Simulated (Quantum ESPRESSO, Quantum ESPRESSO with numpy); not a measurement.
# AlGaN2 (alloy, x = 0.5, one random ordering in a cell of 16 atoms, cell built by hand): band edges, effective masses and transport, part 7 of 7

How do electrons and holes move in AlGaN2 (alloy, x = 0.5, one random ordering in a cell of 16 atoms, cell built by hand)? Find the band edges, their curvature and the transport coefficients against doping.

Quantum ESPRESSO 7.5; DFT PBEsol, scalar-relativistic, plane waves, GBRV ultrasoft pseudopotentials.

So far. Step 6 (Bands along a path): The path shows a direct gap of 2.73 eV (valence top at Γ, conduction bottom at Γ). Step 7 (Effective masses): The refined gap is 2.735 eV, within a few meV of the value on the ground-state mesh.

The structure was built from a prototype and need not be the compound's stable phase.

**8. Boltzmann transport at constant relaxation time**

The bands are interpolated by star functions and summed on a fine mesh. With rigid bands and one relaxation time τ, the Seebeck coefficient is free of τ and the conductivities scale with it.

This step: DFT PBEsol, scalar-relativistic, plane waves, GBRV ultrasoft pseudopotentials (Quantum ESPRESSO with numpy post-processing).

This step gave:

- hole density-of-states mass at 300 K: 2.43 m_e, all valleys
- electron density-of-states mass at 300 K: 0.237 m_e, all valleys; rough where light
- gap used: 2.735 eV

Rigid bands, constant relaxation time; rows that the mesh does not resolve are left out. Transport, by row, the first 40 of 43 rows:

| T (K) | doping (cm^-3, + holes) | mu - E_VBM (eV) | S x (uV/K) | S y (uV/K) | S z (uV/K) | sigma/tau x (1/(Ω m s)) | sigma/tau y (1/(Ω m s)) | sigma/tau z (1/(Ω m s)) | kappa_e/tau x (W/(m K s)) | kappa_e/tau y (W/(m K s)) | kappa_e/tau z (W/(m K s)) | S² sigma/tau x (W/(m K² s)) | S² sigma/tau y (W/(m K² s)) | S² sigma/tau z (W/(m K² s)) | R_H, B along z (cm³/C) | Lorenz number (1e-8 V²/K²) | conductivity mass (m_e) | minority/majority carriers | mean S with tau ~ 1/DOS (uV/K) |
| --- | --- | --- | --- | --- | --- | --- | --- | --- | --- | --- | --- | --- | --- | --- | --- | --- | --- | --- | --- |
| 300 | -1.00e21 | 3.471 | -28.4 | -28.3 | -27.3 | 6.63e19 | 6.62e19 | 6.74e19 | 4.80e14 | 4.77e14 | 4.89e14 | 5.35e10 | 5.30e10 | 5.02e10 | -0.00619 | 2.41 | 0.423 | 4.50e-60 | -12.6 |
| 300 | -3.00e20 | 3.243 | -35.6 | -36.2 | -32.6 | 2.24e19 | 2.22e19 | 2.44e19 | 1.75e14 | 1.74e14 | 1.90e14 | 2.85e10 | 2.91e10 | 2.60e10 | -0.0208 | 2.61 | 0.367 | 1.10e-55 | 23.7 |
| 300 | -1.00e20 | 3.024 | -37.1 | -37.6 | -37.6 | 8.78e18 | 8.60e18 | 9.84e18 | 6.32e13 | 6.20e13 | 7.07e13 | 1.21e10 | 1.22e10 | 1.39e10 | -0.0626 | 2.4 | 0.311 | 1.50e-51 | -17.8 |
| 300 | 1.00e17 | 0.1772 | 875 | 875.7 | 874.2 | 2.90e15 | 1.71e15 | 2.35e15 | 1.57e10 | 1.15e10 | 1.34e10 | 2.22e9 | 1.31e9 | 1.79e9 | 59.7 | 1.94 | 1.21 | 3.10e-42 | 770.6 |
| 300 | 1.00e18 | 0.1176 | 676.6 | 677.4 | 675.9 | 2.90e16 | 1.71e16 | 2.35e16 | 1.57e11 | 1.15e11 | 1.34e11 | 1.33e10 | 7.85e9 | 1.07e10 | 5.97 | 1.94 | 1.21 | 3.10e-44 | 572.6 |
| 300 | 3.00e18 | 0.0891 | 582 | 583.1 | 581.4 | 8.71e16 | 5.13e16 | 7.05e16 | 4.69e11 | 3.44e11 | 4.03e11 | 2.95e10 | 1.74e10 | 2.38e10 | 1.99 | 1.94 | 1.21 | 3.40e-45 | 478.8 |
| 300 | 1.00e19 | 0.0576 | 478.6 | 480.3 | 478.1 | 2.91e17 | 1.71e17 | 2.35e17 | 1.56e12 | 1.14e12 | 1.34e12 | 6.66e10 | 3.94e10 | 5.38e10 | 0.597 | 1.93 | 1.21 | 3.00e-46 | 377.9 |
| 300 | 3.00e19 | 0.0282 | 384.6 | 388.2 | 384.6 | 8.78e17 | 5.12e17 | 7.08e17 | 4.67e12 | 3.37e12 | 3.99e12 | 1.30e11 | 7.72e10 | 1.05e11 | 0.199 | 1.91 | 1.21 | 3.20e-47 | 290.8 |
| 300 | 1.00e20 | -0.0064 | 282.8 | 291.1 | 284.1 | 2.97e18 | 1.71e18 | 2.39e18 | 1.56e13 | 1.09e13 | 1.32e13 | 2.38e11 | 1.45e11 | 1.93e11 | 0.0596 | 1.87 | 1.2 | 2.50e-48 | 208 |
| 300 | 3.00e20 | -0.0436 | 191.6 | 206.3 | 194.9 | 9.08e18 | 5.26e18 | 7.29e18 | 4.82e13 | 3.20e13 | 4.01e13 | 3.33e11 | 2.24e11 | 2.77e11 | 0.0196 | 1.86 | 1.17 | 2.00e-49 | 145.9 |
| 300 | 1.00e21 | -0.1027 | 102.5 | 118.6 | 106.1 | 2.92e19 | 1.87e19 | 2.41e19 | 1.77e14 | 1.17e14 | 1.46e14 | 3.07e11 | 2.64e11 | 2.71e11 | 0.00557 | 2.04 | 1.17 | 6.10e-51 | 75.2 |
| 600 | -1.00e21 | 3.464 | -53.9 | -54 | -52 | 6.59e19 | 6.57e19 | 6.70e19 | 9.39e14 | 9.37e14 | 9.60e14 | 1.91e11 | 1.91e11 | 1.81e11 | -0.0062 | 2.38 | 0.426 | 3.20e-30 | -20 |
| 600 | -3.00e20 | 3.222 | -70.6 | -71.5 | -65.6 | 2.23e19 | 2.21e19 | 2.42e19 | 3.67e14 | 3.63e14 | 3.91e14 | 1.11e11 | 1.13e11 | 1.04e11 | -0.0208 | 2.72 | 0.37 | 1.20e-27 | 16.6 |
| 600 | -1.00e20 | 3.013 | -77.4 | -78 | -76.4 | 8.63e18 | 8.47e18 | 9.65e18 | 1.27e14 | 1.25e14 | 1.39e14 | 5.17e10 | 5.15e10 | 5.63e10 | -0.0627 | 2.43 | 0.316 | 2.00e-25 | -32.2 |
| 600 | -3.00e19 | 2.853 | -135.1 | -135.5 | -134.9 | 2.89e18 | 2.83e18 | 3.24e18 | 3.65e13 | 3.59e13 | 4.07e13 | 5.28e10 | 5.19e10 | 5.90e10 | -0.209 | 2.1 | 0.283 | 1.40e-23 | -86.4 |
| 600 | -1.00e19 | 2.762 | -212.1 | -212.3 | -212 | 1.01e18 | 9.85e17 | 1.13e18 | 1.18e13 | 1.16e13 | 1.32e13 | 4.54e10 | 4.44e10 | 5.08e10 | -0.628 | 1.96 | 0.271 | 2.50e-22 | -159.3 |
| 600 | -3.00e18 | 2.686 | -308.8 | -308.9 | -308.7 | 3.08e17 | 3.01e17 | 3.46e17 | 3.50e12 | 3.43e12 | 3.90e12 | 2.94e10 | 2.87e10 | 3.29e10 | -2.09 | 1.89 | 0.266 | 3.60e-21 | -254.2 |
| 600 | -1.00e18 | 2.626 | -401.3 | -401.4 | -401.3 | 1.03e17 | 1.01e17 | 1.16e17 | 1.16e12 | 1.14e12 | 1.29e12 | 1.66e10 | 1.63e10 | 1.86e10 | -6.28 | 1.87 | 0.264 | 3.50e-20 | -346.1 |
| 600 | -1.00e17 | 2.505 | -598.8 | -598.9 | -598.8 | 1.04e16 | 1.01e16 | 1.16e16 | 1.16e11 | 1.13e11 | 1.29e11 | 3.71e9 | 3.63e9 | 4.16e9 | -62.8 | 1.86 | 0.264 | 3.60e-18 | -543.2 |
| 600 | 1.00e17 | 0.4286 | 953.4 | 968.3 | 956.9 | 2.81e15 | 1.80e15 | 2.31e15 | 2.66e10 | 1.84e10 | 2.25e10 | 2.55e9 | 1.69e9 | 2.11e9 | 56.3 | 1.63 | 1.22 | 3.70e-18 | 898.5 |
| 600 | 1.00e18 | 0.3095 | 754.9 | 769.8 | 758.5 | 2.81e16 | 1.80e16 | 2.31e16 | 2.66e11 | 1.84e11 | 2.25e11 | 1.60e10 | 1.07e10 | 1.33e10 | 5.63 | 1.63 | 1.22 | 3.70e-20 | 700.1 |
| 600 | 3.00e18 | 0.2526 | 660.3 | 675.2 | 663.8 | 8.42e16 | 5.42e16 | 6.93e16 | 8.00e11 | 5.52e11 | 6.76e11 | 3.67e10 | 2.47e10 | 3.05e10 | 1.88 | 1.63 | 1.22 | 4.10e-21 | 605.6 |
| 600 | 1.00e19 | 0.1902 | 556.6 | 571.5 | 560.1 | 2.81e17 | 1.81e17 | 2.31e17 | 2.67e12 | 1.84e12 | 2.26e12 | 8.69e10 | 5.90e10 | 7.24e10 | 0.563 | 1.63 | 1.22 | 3.60e-22 | 502.2 |
| 600 | 3.00e19 | 0.1327 | 462.1 | 477.1 | 465.7 | 8.41e17 | 5.42e17 | 6.93e17 | 8.01e12 | 5.52e12 | 6.77e12 | 1.80e11 | 1.23e11 | 1.50e11 | 0.188 | 1.63 | 1.22 | 4.00e-23 | 408.6 |
| 600 | 1.00e20 | 0.0683 | 358.9 | 374.1 | 362.6 | 2.80e18 | 1.81e18 | 2.31e18 | 2.68e13 | 1.84e13 | 2.26e13 | 3.61e11 | 2.53e11 | 3.03e11 | 0.0561 | 1.63 | 1.22 | 3.40e-24 | 308.2 |
| 600 | 3.00e20 | 0.0055 | 266 | 281.2 | 269.8 | 8.34e18 | 5.46e18 | 6.89e18 | 8.12e13 | 5.54e13 | 6.85e13 | 5.90e11 | 4.32e11 | 5.01e11 | 0.0186 | 1.65 | 1.23 | 3.40e-25 | 221.1 |
| 600 | 1.00e21 | -0.0769 | 169.2 | 182.3 | 172.6 | 2.69e19 | 1.84e19 | 2.24e19 | 2.76e14 | 1.89e14 | 2.33e14 | 7.69e11 | 6.12e11 | 6.69e11 | 0.00547 | 1.72 | 1.25 | 2.10e-26 | 133 |
| 900 | -1.00e21 | 3.452 | -77.4 | -77.7 | -74.8 | 6.52e19 | 6.51e19 | 6.64e19 | 1.37e15 | 1.37e15 | 1.41e15 | 3.91e11 | 3.93e11 | 3.71e11 | -0.00621 | 2.35 | 0.43 | 4.00e-20 | -21.7 |
| 900 | -3.00e20 | 3.194 | -104.1 | -105 | -98.1 | 2.21e19 | 2.19e19 | 2.37e19 | 5.51e14 | 5.47e14 | 5.83e14 | 2.39e11 | 2.42e11 | 2.28e11 | -0.0209 | 2.76 | 0.375 | 3.70e-18 | 1.1 |
| 900 | -1.00e20 | 2.988 | -123.6 | -124.6 | -120.4 | 8.38e18 | 8.24e18 | 9.30e18 | 2.00e14 | 1.98e14 | 2.14e14 | 1.28e11 | 1.28e11 | 1.35e11 | -0.0631 | 2.62 | 0.326 | 1.60e-16 | -49.9 |
| 900 | -3.00e19 | 2.82 | -188.8 | -189.6 | -187.2 | 2.75e18 | 2.70e18 | 3.08e18 | 5.70e13 | 5.62e13 | 6.18e13 | 9.82e10 | 9.69e10 | 1.08e11 | -0.211 | 2.28 | 0.297 | 4.60e-15 | -123.1 |
| 900 | -1.00e19 | 2.708 | -270.8 | -271.4 | -269.6 | 9.50e17 | 9.29e17 | 1.06e18 | 1.85e13 | 1.82e13 | 2.01e13 | 6.97e10 | 6.85e10 | 7.73e10 | -0.632 | 2.14 | 0.287 | 5.80e-14 | -205.3 |
| 900 | -3.00e18 | 2.605 | -369.9 | -370.4 | -368.8 | 2.89e17 | 2.82e17 | 3.23e17 | 5.48e12 | 5.40e12 | 5.97e12 | 3.95e10 | 3.88e10 | 4.40e10 | -2.11 | 2.09 | 0.283 | 7.30e-13 | -304.2 |
| 900 | -1.00e18 | 2.517 | -463.2 | -463.7 | -462.1 | 9.67e16 | 9.45e16 | 1.08e17 | 1.82e12 | 1.79e12 | 1.98e12 | 2.07e10 | 2.03e10 | 2.31e10 | -6.32 | 2.08 | 0.282 | 6.80e-12 | -397.4 |
| 900 | -1.00e17 | 2.337 | -661 | -661.5 | -660 | 9.69e15 | 9.47e15 | 1.08e16 | 1.82e11 | 1.79e11 | 1.98e11 | 4.23e9 | 4.14e9 | 4.72e9 | -63.2 | 2.07 | 0.282 | 7.00e-10 | -595.2 |
| 900 | 1.00e17 | 0.7016 | 996.6 | 1010 | 1001 | 2.56e15 | 1.76e15 | 2.15e15 | 3.24e10 | 2.35e10 | 2.83e10 | 2.55e9 | 1.80e9 | 2.15e9 | 54.5 | 1.44 | 1.31 | 7.00e-10 | 954.6 |
| 900 | 1.00e18 | 0.523 | 798.2 | 811.2 | 802.4 | 2.56e16 | 1.76e16 | 2.15e16 | 3.24e11 | 2.35e11 | 2.83e11 | 1.63e10 | 1.16e10 | 1.38e10 | 5.45 | 1.44 | 1.31 | 7.00e-12 | 756.2 |
| 900 | 3.00e18 | 0.4378 | 703.5 | 716.6 | 707.7 | 7.69e16 | 5.29e16 | 6.44e16 | 9.71e11 | 7.05e11 | 8.49e11 | 3.81e10 | 2.71e10 | 3.23e10 | 1.82 | 1.44 | 1.31 | 7.70e-13 | 661.6 |
| 900 | 1.00e19 | 0.3442 | 599.8 | 612.8 | 604 | 2.56e17 | 1.76e17 | 2.15e17 | 3.24e12 | 2.35e12 | 2.83e12 | 9.22e10 | 6.62e10 | 7.84e10 | 0.545 | 1.44 | 1.31 | 6.90e-14 | 557.9 |
| 900 | 3.00e19 | 0.2585 | 505.2 | 518.2 | 509.5 | 7.68e17 | 5.29e17 | 6.44e17 | 9.71e12 | 7.05e12 | 8.49e12 | 1.96e11 | 1.42e11 | 1.67e11 | 0.182 | 1.45 | 1.31 | 7.70e-15 | 463.6 |

Mean of the diagonal. Seebeck coefficient against p-type doping:

| p-type doping (cm^-3) | 300 K (μV/K) | 600 K (μV/K) | 900 K (μV/K) |
| --- | --- | --- | --- |
| 1.0e17 | 875 | 960 | 1002 |
| 1.0e18 | 677 | 761 | 804 |
| 3.0e18 | 582 | 666 | 709 |
| 1.0e19 | 479 | 563 | 606 |
| 3.0e19 | 386 | 468 | 511 |
| 1.0e20 | 286 | 365 | 408 |
| 3.0e20 | 198 | 272 | 314 |
| 1.0e21 | 109 | 175 | 213 |

The density of states has structure finer than the step of the table below, so its rows give means over 0.1 eV, whole bins alone (the curve runs from -1.5 to 4.22 eV). Peaks (eV: height): -1.08: 13.3, -0.82: 12.6.

Density of states against energy, zero at the valence-band maximum; means over each step:

| energy (eV) | density of states (states/eV/cell) |
| --- | --- |
| -1.4 | 10.8 |
| -1.3 | 11.2 |
| -1.2 | 11.9 |
| -1.1 | 12.5 |
| -1.0 | 12.3 |
| -0.9 | 10.4 |
| -0.8 | 11.4 |
| -0.7 | 9.33 |
| -0.6 | 7.34 |
| -0.5 | 6.12 |
| -0.4 | 6.09 |
| -0.3 | 5.79 |
| -0.2 | 4.59 |
| -0.1 | 2.73 |
| 0.0 | 0.335 |
| 0.1 | 0 |
| 0.2 | 0 |
| 0.3 | 0 |
| 0.4 | 0 |
| 0.5 | 0 |
| 0.6 | 0 |
| 0.7 | 0 |
| 0.8 | 0 |
| 0.9 | 0 |
| 1.0 | 0 |
| 1.1 | 0 |
| 1.2 | 0 |
| 1.3 | 0 |
| 1.4 | 0 |
| 1.5 | 0 |
| 1.6 | 0 |
| 1.7 | 0 |
| 1.8 | 0 |
| 1.9 | 0 |
| 2.0 | 0 |
| 2.1 | 0 |
| 2.2 | 0 |
| 2.3 | 0 |
| 2.4 | 0 |
| 2.5 | 0 |
| 2.6 | 0 |
| 2.7 | 0.00235 |
| 2.8 | 0.0354 |
| 2.9 | 0.0670 |
| 3.0 | 0.0939 |
| 3.1 | 0.126 |
| 3.2 | 0.196 |
| 3.3 | 0.436 |
| 3.4 | 0.624 |
| 3.5 | 0.774 |
| 3.6 | 0.924 |
| 3.7 | 1.07 |
| 3.8 | 1.22 |
| 3.9 | 1.39 |
| 4.0 | 1.56 |
| 4.1 | 1.75 |

Settings: bands on 8×8×8 points, 591 star functions (5 a point), sums on 48×48×55; no shift of the gap.

The thermal density-of-states mass of electrons, 0.24 mₑ, agrees with 0.24 mₑ from the curvature and the valley count.

**9. Summary of results**

```json
{
 "gap": "2.735 eV, direct",
 "valence-band maximum": "Γ",
 "conduction-band minimum": "Γ",
 "electron masses (mₑ)": "0.224, 0.242, 0.249",
 "hole masses along [100], from the top branch down (mₑ)": "1.08, 0.202",
 "hole masses along [001], from the top branch down (mₑ)": "0.236, 1.32, 1.18",
 "Seebeck coefficient at 300 K, p-type 1e19 cm⁻³ (x, y, z)": "479, 480, 478 µV/K"
}
```

In words: AlGaN2 (alloy, x = 0.5, one random ordering in a cell of 16 atoms, cell built by hand) has a direct gap of 2.74 eV at this level, from Γ to Γ, with conductivity masses of 0.24 mₑ (from the curvature) for electrons and 1.2 mₑ (thermal average) for holes. The conduction valley is nearly isotropic. At 1e20 cm⁻³ and 300 K the power factor over τ is larger for holes, by a factor of 15; equal relaxation times are assumed, which favours heavy bands. Between 1e17 and 1e18 cm⁻³ the Seebeck coefficient of holes falls by 198 µV/K, the (k/e) ln 10 = 198 µV/K a decade of a non-degenerate gas. Semilocal functionals usually give gaps that are too small, and light masses that are too light along with them. Spin–orbit coupling is left out, which can shift and split bands of the heavier elements. One small ordered cell stands for the alloy; a random alloy has other splittings and another bowing.

Wall times in the study that this comes from, which may hold more runs than are used here (Quantum ESPRESSO's pw.x, PBEsol, AlGaN2, 16 atoms, cutoff 45 Ry), all on 4 MPI ranks of Arm Neoverse V2, shared host:

| run | k-mesh | dense mesh | runs | wall time |
| --- | --- | --- | --- | --- |
| SCF | 4×4×4 | – | 2 | 85 s to 1.7 min each |
| cell relaxation | 4×4×4 | – | 1 | 14 min |
| states at fixed density | 8×8×8 | 8×8×8 | 1 | 5.9 min |
| bands at fixed density | – | – | 2 | 5.3 to 5.5 min each |

Each time is that of one step. Some steps read the files of earlier runs, which need not all be listed here.

[Launcher and loader lines and one remark on files are left out of these logs.]

[Logs are printed without paths, hosts, clocks, repeated set-up lines and the standing remarks that a program may print on its own settings, such as how far it seeks lower states.]

[Hosts, paths, dates, database ids (printed as entryN), source tags and the programs' standing remarks are cut or masked in the printed files.]
